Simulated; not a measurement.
**Convergence of a linear-scaling basis for hcp Mg, size series (64 atoms)**

Aim: test how closely localised support functions follow the reference on hcp Mg, size series (64 atoms), and at what cost. A setting counts as converged where the r.m.s. difference of forces stays under 1 % of the r.m.s. force.

Main program and level: unnamed code; Kohn-Sham DFT, PBE, PAW (set soft_2), plane waves.

## (1) Starting point

The cell holds 64 atoms: 64 Mg. Cell: a = 12.836 Å, b = 12.836 Å, c = 10.422 Å, α = 90.0°, β = 90.0°, γ = 120.0°. It derives from Mg (hcp), repeated 4×4×2. Hcp Mg (a = 3.209 Å, c = 5.211 Å), 4 x 4 x 2 conventional cells; every coordinate displaced by a Gaussian of 0.05 Å.

## (2) Plane-wave single point

This run is the reference for what follows, at a cutoff of 420 eV.

Contents of input.yaml:

```yaml
crystal:
  lattice:
    - [12.836, 0.0, 0.0]
    - [-6.418, 11.1163, 0.0]
    - [0.0, 0.0, 10.422]
  atoms:
    - { symbol: Mg, position: [0.99963, 0.9933, 0.99685] }
    - { symbol: Mg, position: [0.0884, 0.16758, 0.24904] }
    - { symbol: Mg, position: [0.00746, 0.00354, 0.49935] }
    - { symbol: Mg, position: [0.08401, 0.1658, 0.74634] }
    - { symbol: Mg, position: [0.99525, 0.25383, 0.00475] }
    - { symbol: Mg, position: [0.08014, 0.4207, 0.24776] }
    - { symbol: Mg, position: [0.99924, 0.25044, 0.4982] }
    - { symbol: Mg, position: [0.07541, 0.41852, 0.74965] }
    - { symbol: Mg, position: [0.00117, 0.49857, 0.99553] }
    - { symbol: Mg, position: [0.08198, 0.66238, 0.24831] }
    - { symbol: Mg, position: [0.99224, 0.49737, 0.50427] }
    - { symbol: Mg, position: [0.08282, 0.6674, 0.74722] }
    - { symbol: Mg, position: [0.00412, 0.75535, 0.00134] }
    - { symbol: Mg, position: [0.08434, 0.91329, 0.24842] }
    - { symbol: Mg, position: [0.99276, 0.74053, 0.49753] }
    - { symbol: Mg, position: [0.08312, 0.91852, 0.75404] }
    - { symbol: Mg, position: [0.25596, 0.99788, 0.99573] }
    - { symbol: Mg, position: [0.33588, 0.17034, 0.24635] }
    - { symbol: Mg, position: [0.25373, 0.00286, 0.50331] }
    - { symbol: Mg, position: [0.32901, 0.16041, 0.74626] }
    - { symbol: Mg, position: [0.25388, 0.24435, 0.00316] }
    - { symbol: Mg, position: [0.33576, 0.42398, 0.24942] }
    - { symbol: Mg, position: [0.2464, 0.24813, 0.50176] }
    - { symbol: Mg, position: [0.33276, 0.41503, 0.74824] }
    - { symbol: Mg, position: [0.25115, 0.50172, 0.00552] }
    - { symbol: Mg, position: [0.33432, 0.67131, 0.2514] }
    - { symbol: Mg, position: [0.24999, 0.50027, 0.50348] }
    - { symbol: Mg, position: [0.33465, 0.66925, 0.75347] }
    - { symbol: Mg, position: [0.24138, 0.74847, 0.01028] }
    - { symbol: Mg, position: [0.33336, 0.91672, 0.24011] }
    - { symbol: Mg, position: [0.24074, 0.73544, 0.50472] }
    - { symbol: Mg, position: [0.33699, 0.91816, 0.75295] }
    - { symbol: Mg, position: [0.50505, 0.00174, 0.00093] }
    - { symbol: Mg, position: [0.58907, 0.1709, 0.25641] }
    - { symbol: Mg, position: [0.49893, 0.00226, 0.49404] }
    - { symbol: Mg, position: [0.58358, 0.16425, 0.75494] }
    - { symbol: Mg, position: [0.50433, 0.25145, 0.99543] }
    - { symbol: Mg, position: [0.5819, 0.4144, 0.2524] }
    - { symbol: Mg, position: [0.49762, 0.24796, 0.49491] }
    - { symbol: Mg, position: [0.58327, 0.40843, 0.74829] }
    - { symbol: Mg, position: [0.50029, 0.49868, 0.99502] }
    - { symbol: Mg, position: [0.58688, 0.67184, 0.25376] }
    - { symbol: Mg, position: [0.49709, 0.49452, 0.49873] }
    - { symbol: Mg, position: [0.57749, 0.6569, 0.74766] }
    - { symbol: Mg, position: [0.4974, 0.7508, 0.9978] }
    - { symbol: Mg, position: [0.58434, 0.91969, 0.24564] }
    - { symbol: Mg, position: [0.49691, 0.75019, 0.50192] }
    - { symbol: Mg, position: [0.57634, 0.91194, 0.74777] }
    - { symbol: Mg, position: [0.74794, 0.99649, 0.00111] }
    - { symbol: Mg, position: [0.82779, 0.16894, 0.24282] }
    - { symbol: Mg, position: [0.74806, 0.00168, 0.51138] }
    - { symbol: Mg, position: [0.82109, 0.15719, 0.74944] }
    - { symbol: Mg, position: [0.74659, 0.24502, 0.99982] }
    - { symbol: Mg, position: [0.83246, 0.41495, 0.25167] }
    - { symbol: Mg, position: [0.75137, 0.25259, 0.50564] }
    - { symbol: Mg, position: [0.83846, 0.42299, 0.74302] }
    - { symbol: Mg, position: [0.7491, 0.49871, 0.0013] }
    - { symbol: Mg, position: [0.83627, 0.66874, 0.24526] }
    - { symbol: Mg, position: [0.74933, 0.49623, 0.49757] }
    - { symbol: Mg, position: [0.82863, 0.6694, 0.74879] }
    - { symbol: Mg, position: [0.74738, 0.75372, 0.00335] }
    - { symbol: Mg, position: [0.82993, 0.91535, 0.25559] }
    - { symbol: Mg, position: [0.7512, 0.75141, 0.4994] }
    - { symbol: Mg, position: [0.84029, 0.92064, 0.75398] }
kpoints:
  mp_grid: { grid: [2, 2, 2] }
hamiltonian:
  xc: pbe
scf:
  occupations: { method: methfessel_paxton, width: 0.15 }
output:
  forces: true
  stress: true
  populations: true
  dos:
    method: { smearing: { sigma: 0.08 } }
    de: 0.1
    projected: { site_lists: { Mg: [Mg] } }
  eigenvalues: true
  write_density: true
  write_potential: true
  volumetric_format: npy
  elf: true
```

Started as:

```bash
dft run input.yaml --threads 4 --pin off --max-ram 8192MiB --backend cpu --events-out ev --progress --plain --runs-dir out
```

Numbers of over 12 decimals in the logs are rounded to 6 here.

What it wrote:

```text
Engine: dft, aarch64-unknown-linux-gnu
Pseudopotentials: kind: paw
Pseudopotential: Mg, paw, valence charge 10, recommended cutoff 420 eV (normal), Mg.paw
Functional definition: PBE
  parameter kappa = 0.804
  parameter beta = 0.066725
  exchange = pbe_x(kappa = kappa, mu = beta*pi^2/3)
  correlation = pbe_c(beta = beta)
Crystal: 64 atoms, lattice volume = 1487.103 Å³
Basis set: ecut = 420 eV, 29123 PW (Γ), exchange–correlation on 180×180×144 points (8 copies of the dense FFT grid, shifted against one another)
Bands: 384, of which v1, the nominal top of the filled ones, is band 320 counted from 1 (319 counted from 0)
Symmetry: 1 space group operations
Space group: P1 (ITA 1), of the structure as read, at distance tolerance 1.1e-4 Å
k-points: 8
Non-local potential: Mg, projectors of the file, l = 0: 3, l = 1: 2, l = 2: 1
PAW form: soft (Blöchl's): semilocal exchange-correlation on the pseudo side does not see the compensation charge
PAW one-centre angular grid: Mg, 110 points (default); XC on 64 Gauss nodes
Initial density: superposition of atomic densities (neutral atoms: chi_scale 0, normalization atom), corrected by the library's trained network
Initial wavefunctions: pseudopotential atomic-orbital guess
Functional: x = pbe(κ = 0.804, μ = 0.219515), c = pbe(β = 0.066725)
SCF iter   1: F=—  HF=-123123.465576 eV  |F-HF|=—  |Δ(HF+E_count)|=         —  Δρ=1.76e-3  dr2=7.20e-2  ethr=1.77e-3  ⟨swp⟩=10.8  Hψ=13876  notcnv=0
preconditioner: auto → Resta (q_TF=auto, 2.371 Å⁻¹)  ε∞=6.1  [insulator: Δε(μ)=0.177 eV  Ē_g=4.816 eV  σ=0.150 eV  W_gap=0.81  n_scr=354 (ndim 8)  ℏωp=10.9 eV  f_vac=0.000  D(μ)=3.76/eV (n_scr^D=8)  ε∞_Penn≈6.1]
SCF iter   2: F=—  HF=-123123.464374 eV  |F-HF|=—  |Δ(HF+E_count)|=   1.20e-3  S|Δr|=    0.00e0  Δρ=1.18e-3  dr2=3.11e-2  ethr=1.12e-5  ⟨swp⟩=1.9  Hψ=3707  notcnv=0  defer=1
SCF iter   3: F=—  HF=-123123.460821 eV  |F-HF|=—  |Δ(HF+E_count)|=   3.55e-3  S|Δr|=    0.00e0  Δρ=1.43e-4  dr2=2.23e-3  ethr=4.86e-6  ⟨swp⟩=2.0  Hψ=2994  notcnv=0  defer=1
SCF iter   4: F=—  HF=-123123.460604 eV  |F-HF|=—  |Δ(HF+E_count)|=   2.18e-4  S|Δr|=    0.00e0  Δρ=4.10e-5  dr2=1.37e-4  ethr=3.48e-7  ⟨swp⟩=2.0  Hψ=3067  notcnv=0  defer=1
SCF iter   5: F=—  HF=-123123.460593 eV  |F-HF|=—  |Δ(HF+E_count)|=   1.08e-5  S|Δr|=    0.00e0  Δρ=1.49e-5  dr2=4.53e-6  ethr=2.15e-8  ⟨swp⟩=2.0  Hψ=3031  notcnv=0  defer=1
SCF iter   6: F=—  HF=-123123.460136 eV  |F-HF|=—  |Δ(HF+E_count)|=   4.57e-4  S|Δr|=    0.00e0  Δρ=4.23e-6  dr2=1.01e-6  ethr=7.07e-10  ⟨swp⟩=2.0  Hψ=4816  notcnv=0  defer=1
SCF iter   7: F=-123123.460136 eV  HF=-123123.460136 eV  |F-HF|=3.67e-8  |Δ(HF+E_count)|=   1.34e-8  S|Δr|=    0.00e0  Δρ=1.55e-6  dr2=8.35e-8  ethr=1.56e-11  ⟨swp⟩=10.8  Hψ=19123  notcnv=0
SCF 1 converged in 7 iterations: F = -123123.460136 eV  dr2 = 8.35e-8
  greatest PAW one-centre occupation: 1.000 electrons in one spin orbital (limit 2), on the Mg atom at site 10 (counted from 0), in its partial waves of l = 0
SCF converged after 7 iterations
Stability not checked: this state was not tested for a lower state beside it, because cold or Methfessel-Paxton smearing, or corrected tetrahedra, fill the levels in a way that the test cannot read (fill_not_monotonic; see scf.lower_state_search)
Free energy (F): -123123.460136 eV
Harris-Foulkes:  -123123.460136 eV  (|F-HF|=3.67e-8)
Internal energy: -123123.550056 eV  (E = F + TS)
E sigma→0 (E₀):  -123123.482616 eV
Entropy (-TS):   0.089920 eV (1.405 meV/atom)
Fermi energy:    5.598315 eV
Step filling:    the computed levels leave a gap of 0.0487 eV = 0.3 smearing widths at the electron count; against every level under it full and every level over it empty, smearing changes F+E_penalty+E_count by +19.127 meV and its σ→0 estimate by -3.353 meV
--- Per-component energies (eV) ---
  E_band       = -22947.363713
  E_kinetic    = 4784.148157
  E_local      = -104125.418232  (includes V_loc(G=0)·N_el)
  E_nonlocal   = 6123.803675
  E_hartree    = 37211.935860
  E_xc         = -1815.655922
  E_vxc        = -2342.112643  (∫ρ·V_xc dr)
  E_paw        = -18722.498045  (= ΣΔE_a)
  E_vpaw       = -1811.637107  (= ΣTr[D̂ρ^β])
  E_aug_tail   = -0.000210  (compensation charges beyond the density's cutoff)
  E_ewald      = -46579.865339
  E_smearing   = 0.089920  (= −TS)
  E_closure    = 0.000000  (closes the sum)
  Σ components = -123123.460136   (vs F -123123.460136, Δ=0.00e0)
--- Forces (eV/Å), atoms counted from 1 ---
  atom   1  Mg    -0.09734444     0.28798692     0.21303292
  atom   2  Mg    -0.20018178    -0.01453002    -0.06578863
  atom   3  Mg    -0.14819512    -0.18433865    -0.02516033
  atom   4  Mg    -0.14905111     0.13638558     0.20201379
  atom   5  Mg     0.29341040    -0.18873357    -0.19815734
  atom   6  Mg     0.16577487    -0.10075371     0.14267364
  atom   7  Mg    -0.04803369    -0.02920623     0.00116387
  atom   8  Mg     0.33538015    -0.13536852    -0.00826395
  atom   9  Mg    -0.21914253     0.07600839     0.09664660
  atom  10  Mg    -0.10172069     0.04966143     0.11166243
  atom  11  Mg     0.25034338     0.00703254    -0.22817089
  atom  12  Mg    -0.04942171     0.11314094     0.15612310
  atom  13  Mg    -0.09943010    -0.26308279    -0.10908646
  atom  14  Mg    -0.00787643     0.12936658     0.08243109
[...]
atom  63  Mg    -0.03988347    -0.02696750     0.07953392
  atom  64  Mg    -0.21931452    -0.15356997    -0.12322359
  max |Σ_I F_I| component: 1.55e-6 eV/Å
--- Stress (GPa, compression-positive) ---
       -0.732672      -0.005963      -0.002089
       -0.005963      -0.798766      -0.003352
       -0.002089      -0.003352       0.534939
  P = ⅓ Tr σ = -0.3322 GPa (-3.322 kbar)
--- Band table (eV; the first three rows and the last of 8) ---
  k-point 0: bands = ["-70.5016", "-70.4976", "-70.4942", "-70.4885", [... 368 levels ...], "8.6580", "8.6685", "8.6798", "8.6823", "8.6856", "8.7020", "8.7037", "8.7194", "8.7396", "8.7778", "8.8189", "8.8383"]
[...]
--- Löwdin populations: 64 sites ---
  site symbol       q [e]
     0     Mg      9.4526
     1     Mg      9.4511
     2     Mg      9.4527
[...]
63     Mg      9.4517
  spilling = 0.054788 (of n_electrons = 640.000000)
```

The job ended after 6 min (4 threads of Arm Neoverse N1, shared host; peak memory 5.9 GiB; 20 min of CPU time).

The program notes that it cut back its work space to fit the memory limit.

The run gave:

- free energy: -123123.4601 eV
- free energy per atom: -1923.8041 eV/atom
- SCF cycles: 7
- pressure: -0.3322 GPa
- r.m.s. force component: 0.1418 eV/Å
- longest force: 0.4501 eV/Å
- Fermi energy: 5.598 eV
- levels partly filled by over 2 per cent: 4
- spilling of the projection: 0.05479

The r.m.s. force component of 0.14 eV/Å sets the scale for the differences below.

## (3) Support functions low

The cell is solved in localised support functions. The level low gives here a grid of 54×54×48 points and a radius of 4.27 Å.

This step: Kohn-Sham DFT, PBE, PAW (set soft_2), localised support functions (low).

input.yaml, the sections that differ from step 2:

```yaml
scf:
  occupations: { method: methfessel_paxton, width: 0.15 }
  eigensolver: { kind: { support_functions: { accuracy: low } } }
  max_iter: 150
output:
  forces: true
  eigenvalues: true
# crystal, kpoints, hamiltonian: as in step 2
```

What it wrote:

```text
Warning: scf.eigensolver.kind.support_functions: disabling space-group detection — the functions' gradient is summed over unrotated k-points, so no spatial operation reduces the k-mesh or symmetrises the density; time reversal is kept, so that k and −k are solved as one point where they differ and the mesh holds both, and exact exchange and, on two spinor components, a DFT+U term hold to it where the run has them: [...]
settings of this run that can trade accuracy for cost: scf.eigensolver.kind.support_functions; scf.eigensolver.kind.support_functions.accuracy: low [...]
[...]
Crystal: 64 atoms, lattice volume = 1487.103 Å³
Basis set: ecut = 420 eV, 29123 PW (Γ), exchange–correlation on 180×180×144 points (8 copies of the dense FFT grid, shifted against one another)
Bands: 384, of which v1, the nominal top of the filled ones, is band 320 counted from 1 (319 counted from 0)
Symmetry: 1 space group operations
k-points: 8
[...]
Eigensolver: Support functions (low, 54×54×48 points, laid for a spacing of at most 0.246777 Å, radius 4.266689 Å, 1 species' potentials softened for the grid, 1 wholly corrected for its errors in the mean over positions, 1 with the egg-box correction, energy correction by stochastic trace)
[...]
SCF iter   1: F=—  HF=-123060.215365 eV  |F-HF|=—  |Δ(HF+E_count)|=         —  Δρ=7.13e-3  dr2=1.60e0  ethr=1.00e-1
[...]
SCF iter   8: F=—  HF=-123123.438918 eV  |F-HF|=—  |Δ(HF+E_count)|=   1.10e-2  S|Δr|=    0.00e0  Δρ=4.76e-5  dr2=2.99e-5  ethr=2.35e-8  κ⁻¹=7.5e-7(r=6)
SCF iter   9: F=-123123.445077 eV  HF=-123123.445078 eV  |F-HF|=6.71e-7  |Δ(HF+E_count)|=   6.16e-3  S|Δr|=    0.00e0  Δρ=1.79e-5  dr2=5.62e-6  ethr=4.67e-9
SCF 1 converged in 9 iterations: F = -123123.488175 eV  dr2 = 5.62e-6
[...]
SCF converged after 9 iterations
[...]
Free energy (F): -123123.488175 eV
[...]
Internal energy: -123123.578238 eV  (E = F + TS)
E sigma→0 (E₀):  -123123.510691 eV
Entropy (-TS):   0.090063 eV (1.407 meV/atom)
Fermi energy:    5.599447 eV
[...]
Σ components = -123123.488175   (vs F -123123.488175, Δ=0.00e0)
--- Forces (eV/Å), atoms counted from 1 ---
  atom   1  Mg    -0.09731484     0.28784046     0.21303972
  atom   2  Mg    -0.20082008    -0.01466981    -0.06562094
  atom   3  Mg    -0.14798795    -0.18455301    -0.02527747
  atom   4  Mg    -0.14974604     0.13596838     0.20265307
[...]
atom  64  Mg    -0.21938273    -0.15329350    -0.12372840
  max |Σ_I F_I| component: 1.09e-3 eV/Å
--- Band table (eV; the first three rows and the last of 8) ---
[...]
```

Run time: 6.1 min. Hardware: 4 threads; peak memory 2.9 GiB.

The program notes that the band table was not solved further than the SCF left it and it switched symmetry off.

Keys that differ from the reference: support_functions.accuracy = "low" and scf.max_iter = 150.

Forces differ from the reference by 0.42 meV/Å r.m.s., 0.29 % of their size, well within a tolerance of 1 %; the energy by -0.44 meV/atom.

## (4) Support functions medium, spacing 0.45 Å (grid laid 0.434 Å)

The grid spacing sets how fine a wave the support functions can hold. The typed value is an upper bound: the grid laid has 30×30×24 points, 0.434 Å apart at most.

This step: Kohn-Sham DFT, PBE, PAW (set soft_2), localised support functions (medium).

input.yaml, the sections that differ from step 3:

```yaml
scf:
  occupations: { method: methfessel_paxton, width: 0.15 }
  eigensolver: { kind: { support_functions: { accuracy: medium, spacing: 0.45 } } }
  max_iter: 150
# crystal, kpoints, hamiltonian, output: as in step 3
```

What it wrote:

```text
[...]
Crystal: 64 atoms, lattice volume = 1487.103 Å³
Basis set: ecut = 420 eV, 29123 PW (Γ), exchange–correlation on 180×180×144 points (8 copies of the dense FFT grid, shifted against one another)
Bands: 384, of which v1, the nominal top of the filled ones, is band 320 counted from 1 (319 counted from 0)
Symmetry: 1 space group operations
k-points: 8
[...]
Eigensolver: Support functions (medium, 30×30×24 points, laid for a spacing of at most 0.450000 Å, radius 4.266689 Å, 0 species' potentials softened for the grid, 0 wholly corrected for its errors in the mean over positions, 1 with the egg-box correction, energy correction by stochastic trace)
[...]
SCF iter   1: F=—  HF=-122871.379157 eV  |F-HF|=—  |Δ(HF+E_count)|=         —  Δρ=5.35e-2  dr2=1.20e1  ethr=1.00e-1
[...]
SCF iter  10: F=-123002.752549 eV  HF=-123002.752549 eV  |F-HF|=7.27e-8  |Δ(HF+E_count)|=   5.42e-3  S|Δr|=    0.00e0  Δρ=3.87e-6  dr2=2.19e-7  ethr=1.30e-10
SCF 1 converged in 10 iterations: F = -123002.804943 eV  dr2 = 2.19e-7
[...]
SCF converged after 10 iterations
[...]
Free energy (F): -123002.804943 eV
[...]
Internal energy: -123002.897906 eV  (E = F + TS)
E sigma→0 (E₀):  -123002.828184 eV
Entropy (-TS):   0.092962 eV (1.453 meV/atom)
Fermi energy:    5.624247 eV
[...]
--- Forces (eV/Å), atoms counted from 1 ---
  atom   1  Mg     0.55895355    -1.11089891    -2.08909555
  atom   2  Mg    -1.35933911     0.07507360    -0.81298108
  atom   3  Mg     1.21522832     0.62494135    -0.53604153
  atom   4  Mg    -0.44187891     0.02211159    -2.41458819
  atom   5  Mg     0.35581653    -1.62064804     2.99674553
  atom   6  Mg    -0.16377094    -0.02665010    -1.54828342
  atom   7  Mg    -0.01768321    -0.27799169    -1.39337990
  atom   8  Mg     0.41538035     0.46485478    -0.27774362
  atom   9  Mg     0.34827917    -0.30703496    -2.97503159
  atom  10  Mg    -0.28621953    -0.36669661    -1.18256175
  atom  11  Mg    -1.24778235    -0.57028941     2.72428881
  atom  12  Mg     0.21307471     0.18937417    -1.90843934
  atom  13  Mg     0.68492962    -0.79360900     0.92390755
  atom  14  Mg     0.44664338     0.25383182    -1.13681805
[...]
atom  63  Mg    -0.24608797    -0.34704735    -0.39029860
  atom  64  Mg     0.23676175    -0.08017260     2.69021864
  max |Σ_I F_I| component: 3.75e0 eV/Å
--- Band table (eV; the first three rows and the last of 8) ---
[...]
```

Wall time 2.2 min (4 threads); peak memory 1.7 GiB; 6.4 min of CPU time.

The program notes that the forces don't sum to zero within tolerance and the grid leaves an egg-box force.

Forces differ from the reference by 1512 meV/Å r.m.s., 1066 % of their size, far over a tolerance of 1 %; the energy by +1885 meV/atom. The setting is coarser than the default on purpose.

## (5) Support functions medium, spacing 0.375 Å (grid laid 0.357 Å)

The grid spacing sets how fine a wave the support functions can hold. The typed value is an upper bound: the grid laid has 36×36×30 points, 0.357 Å apart at most.

input.yaml, the sections that differ from step 4:

```yaml
scf:
  occupations: { method: methfessel_paxton, width: 0.15 }
  eigensolver: { kind: { support_functions: { accuracy: medium, spacing: 0.375 } } }
  max_iter: 150
# crystal, kpoints, hamiltonian, output: as in step 4
```

What it wrote:

```text
[...]
Crystal: 64 atoms, lattice volume = 1487.103 Å³
Basis set: ecut = 420 eV, 29123 PW (Γ), exchange–correlation on 180×180×144 points (8 copies of the dense FFT grid, shifted against one another)
Bands: 384, of which v1, the nominal top of the filled ones, is band 320 counted from 1 (319 counted from 0)
Symmetry: 1 space group operations
k-points: 8
[...]
SCF iter   1: F=—  HF=-123052.516381 eV  |F-HF|=—  |Δ(HF+E_count)|=         —  Δρ=9.03e-3  dr2=1.64e0  ethr=1.00e-1
[...]
SCF iter  11: F=-123123.697284 eV  HF=-123123.697284 eV  |F-HF|=2.70e-7  |Δ(HF+E_count)|=   1.21e-6  S|Δr|=    0.00e0  Δρ=6.08e-6  dr2=4.46e-7  ethr=2.54e-10
SCF 1 converged in 11 iterations: F = -123123.746019 eV  dr2 = 4.46e-7
[...]
SCF converged after 11 iterations
[...]
Free energy (F): -123123.746019 eV
[...]
Internal energy: -123123.835634 eV  (E = F + TS)
E sigma→0 (E₀):  -123123.768423 eV
Entropy (-TS):   0.089615 eV (1.400 meV/atom)
Fermi energy:    5.606800 eV
[...]
--- Forces (eV/Å), atoms counted from 1 ---
  atom   1  Mg    -0.09897924     0.27311545     0.18845396
  atom   2  Mg    -0.18575924    -0.00263326    -0.07210768
  atom   3  Mg    -0.13311778    -0.16609887    -0.03016015
  atom   4  Mg    -0.14654487     0.13389000     0.18722067
  atom   5  Mg     0.28000092    -0.18502480    -0.17148659
  atom   6  Mg     0.15643903    -0.09457779     0.13217201
  atom   7  Mg    -0.05103323    -0.02873739    -0.01480859
  atom   8  Mg     0.32516577    -0.13781111    -0.01084750
  atom   9  Mg    -0.21466012     0.07309928     0.07112575
  atom  10  Mg    -0.10707140     0.03155757     0.10313111
  atom  11  Mg     0.23774377    -0.00975174    -0.20184325
  atom  12  Mg    -0.05177492     0.11598305     0.14200627
  atom  13  Mg    -0.08832461    -0.24385498    -0.09613172
  atom  14  Mg    -0.00430494     0.11734932     0.07505034
[...]
atom  63  Mg    -0.03582248    -0.02072965     0.07315162
  atom  64  Mg    -0.20399617    -0.13170528    -0.10755242
  max |Σ_I F_I| component: 5.41e-2 eV/Å
--- Band table (eV; the first three rows and the last of 8) ---
[...]
```

Wall time 3.9 min (4 threads); peak memory 2 GiB; 13 min of CPU time.

Forces differ from the reference by 13 meV/Å r.m.s., 9.5 % of their size, far over a tolerance of 1 %; the energy by -4.5 meV/atom. The setting is coarser than the default on purpose.

(Part 1 of 2 ends here.)

[Logs are printed without paths, hosts, clocks, repeated set-up lines and the standing remarks that a program may print on its own settings, such as how far it seeks lower states.]

[Hosts, paths, dates, database ids (printed as entryN), source tags and the programs' standing remarks are cut or masked in the printed files.]
